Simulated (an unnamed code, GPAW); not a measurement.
# Cutoff, mesh and smearing for 2H-LaBr2 bilayer, AA, part 2 of 2

Aim: the settings at which the work function of 2H-LaBr2 bilayer, AA stops moving. Where a layer proves gapped, the work function hangs on where the smearing puts the Fermi level, and the band edges take its place.

GPAW 26.7.0 and the unnamed code; unnamed-code plane waves; layer without images along its normal, relaxation of atoms and in-plane cell, with D3(BJ) dispersion (the session's first sound run).

So far, upper work function (eV): 3.90 in steps 3, 6 and 9.

### Step 10. Scheme Methfessel-Paxton of order 0 (Gaussian), smearing 0.2

Smearing changes the occupations near the Fermi level, and with them the level itself. Smearing helps the SCF of a metal converge, but it blurs occupations at band edges near the Fermi level.

run.py

```python
import json
import numpy as np
from ase import Atoms
from gpaw import GPAW, PW

slab = Atoms(
    ['Br', 'La', 'Br', 'Br', 'La', 'Br'],
    positions=[
        [0.00000, 2.35461, 8.00000],
        [0.00000, -0.00000, 9.93229],
        [0.00000, 2.35461, 11.85779],
        [0.00000, 2.35461, 15.56459],
        [0.00000, -0.00000, 17.49008],
        [0.00000, 2.35461, 19.42237]],
    cell=[[4.07831, -0.0, -0.0], [-2.03915, 3.53192, -0.0], [-0.0, -0.0, 27.4224]],
    pbc=[True, True, False],
    magmoms=[0.0, 1.0, 0.0, 0.0, -1.0, 0.0])

slab.calc = GPAW(mode=PW(400), xc='PBE', kpts={'size': (9, 9, 1), 'gamma': True},
                 occupations={'name': 'methfessel-paxton', 'width': 0.2}, nbands='140%',
                 convergence={'density': 1e-05}, maxiter=200,
                 poissonsolver={'dipolelayer': 'xy'},
                 symmetry={'tolerance': 1e-3}, txt='slab.txt')
result = {}
energy = slab.get_potential_energy()
fermi = slab.calc.get_fermi_level()
v = slab.calc.get_electrostatic_potential().mean((0, 1)) - fermi
n = slab.calc.get_pseudo_density().mean((0, 1))
L = slab.cell[2, 2]
z = np.arange(len(v)) * L / len(v)
low, high = slab.positions[:, 2].min(), slab.positions[:, 2].max()
below, above = np.interp([low - 5.8, high + 5.8], z, v)
slopes = [np.interp(x, z, np.gradient(v, z)) for x in (low - 5.8, high + 5.8)]
eps = np.array([[slab.calc.get_eigenvalues(k, s) for k in range(len(slab.calc.get_ibz_k_points()))]
                for s in range(slab.calc.get_number_of_spins())]) - fermi
top, bottom = eps[eps < 0].max(), eps[eps > 0].min()
dipole = slab.get_dipole_moment()[2]
print(f'energy {energy:.4f} eV, Fermi level {fermi:.4f} eV, dipole {dipole:.5f} e A')
print(f'potential 5.8 A off the faces, from the Fermi level: lower {below:.4f} eV, upper {above:.4f} eV')
print(f'slope of the potential there: lower {slopes[0]:.5f}, upper {slopes[1]:.5f} eV/A')
print(f'nearest levels on the mesh: {top:.4f} and {bottom:.4f} eV')
print('magnetic moment', round(slab.get_magnetic_moment(), 3))
result.update(energy=energy, fermi=fermi, dipole=dipole, below=below, above=above, slopes=slopes, edges=[top, bottom],
              z=z.tolist(), v=v.tolist(), n=n.tolist(), positions=slab.positions.tolist(),
              forces=slab.get_forces(apply_constraint=False).tolist(), moments=slab.get_magnetic_moments().tolist())
json.dump(result, open('result.json', 'w'))
```

Run with:

```console
OMP_NUM_THREADS=1 OPENBLAS_NUM_THREADS=1 python run.py
```

This step gave:

- dipole along the normal: -1.32e-4 e·Å
- levels nearest the Fermi level on the mesh: -0.2284, 0.3302 eV from the Fermi level
- lower work function: 3.902 eV
- site moments: 0.005540, 0.2355, 0.005768, -0.005759, -0.2355, -0.005543 μB
- upper ionisation energy: 4.130 eV

The highest filled level lies 0.228 eV under the Fermi level, so the ionisation energy from the upper face is 3.901 + 0.228 = 4.130 eV, against 4.130 eV in the base run.

### Step 11. All levels side by side

The runs compared:

| no. | run | upper ionisation energy (eV) |
| --- | --- | --- |
| 1 | pw | 4.130 |
| 2 | cutoff 700 | 4.131 |
| 3 | k mesh 14×14 | 4.162 |
| 4 | scheme Methfessel-Paxton of order 0 (Gaussian), smearing 0.2 | 4.130 |

### Step 12. Without the dipole layer

The dipole layer is taken out and the cell repeats along the normal.

run.py: that of step 10 with these lines changed.

```diff
@@ -15,3 +15,3 @@
     cell=[[4.07831, -0.0, -0.0], [-2.03915, 3.53192, -0.0], [-0.0, -0.0, 27.4224]],
-    pbc=[True, True, False],
+    pbc=[True, True, True],
     magmoms=[0.0, 1.0, 0.0, 0.0, -1.0, 0.0])
@@ -19,5 +19,4 @@
 slab.calc = GPAW(mode=PW(400), xc='PBE', kpts={'size': (9, 9, 1), 'gamma': True},
-                 occupations={'name': 'methfessel-paxton', 'width': 0.2}, nbands='140%',
+                 occupations={'name': 'fermi-dirac', 'width': 0.05}, nbands='140%',
                  convergence={'density': 1e-05}, maxiter=200,
-                 poissonsolver={'dipolelayer': 'xy'},
                  symmetry={'tolerance': 1e-3}, txt='slab.txt')
```

The run finished with changed settings (dipole = false and pbc_z = true); it serves as a test.

Side by side:

| quantity | this run | sound run | difference |
| --- | --- | --- | --- |
| upper work function (eV) | 3.8953 | 3.8953 | 5.5e-5 |
| lower work function (eV) | 3.8953 | 3.8953 | 6.9e-5 |
| upper ionisation energy (eV) | 4.1304 | 4.1304 | 4.0e-5 |
| sum of the site moments (μB) | 1.070e-6 | 1.615e-6 | -5.5e-7 |

### Step 13. Side by side

Results are gathered.

This step: comparison of work functions, dipole (GPAW 26.7.0).

Ladder, by row:

| step | code | work function, upper (eV) | work function, lower (eV) | dipole (e Å) |
| --- | --- | --- | --- | --- |
| pw | GPAW | 3.895 | 3.895 | -1.39e-4 |
| ecut200 | GPAW | 3.913 | 3.913 | -1.46e-4 |
| ecut300 | GPAW | 3.895 | 3.895 | -1.41e-4 |
| ecut700 | GPAW | 3.895 | 3.895 | -1.39e-4 |
| k3 | GPAW | 3.879 | 3.879 | -1.36e-4 |
| k5 | GPAW | 3.937 | 3.937 | -1.36e-4 |
| k14 | GPAW | 3.901 | 3.901 | -1.38e-4 |
| smear | GPAW | 3.901 | 3.902 | -1.32e-4 |
| nodip | GPAW | 3.895 | 3.895 | -1.44e-4 |

### Step 14. What came out

| Property | Result |
| --- | --- |
| work function, both faces (Fermi level placed in the gap by the smearing) | 3.90 eV |
| ionisation energy from the upper face (highest filled level on the mesh) | 4.13 eV |
| electron affinity from the upper face (lowest empty Kohn-Sham level on the mesh) | 3.57 eV |
| dipole along the normal | -1.4e-4 e Å, near the numerical noise |

With plane waves and PBE the ionisation energy from the upper face is 4.13 eV and the Kohn-Sham electron affinity 3.57 eV. The levels nearest the Fermi level on the mesh lie 0.560 eV apart, so the slab is gapped there: the smearing puts the Fermi level inside the gap, and from either face the ionisation energy is the work function plus 0.24 eV. Both are Kohn-Sham levels on the mesh, and semilocal gaps are too small, so the affinity tends to come out too large and the ionisation energy too small. Work functions of a gapped slab move with the place of the Fermi level in the gap; over the runs without a planted fault the highest filled level on the mesh lies 4.13 (smear) to 4.28 eV (k5) under the upper vacuum level. The layers' spacing was relaxed with a D3(BJ) dispersion term, which the later single points do not need. With elements this heavy, spin-orbit coupling can move band edges by tenths of an eV. One magnetic start was tried; another order may lie lower. The layer's cell and atoms come from the relaxation; spin-orbit coupling and temperature are left out.

[Logs are printed without paths, hosts, clocks, repeated set-up lines and the standing remarks that a program may print on its own settings, such as how far it seeks lower states.]

[Hosts, paths, dates, database ids (printed as entryN), source tags and the programs' standing remarks are cut or masked in the printed files.]
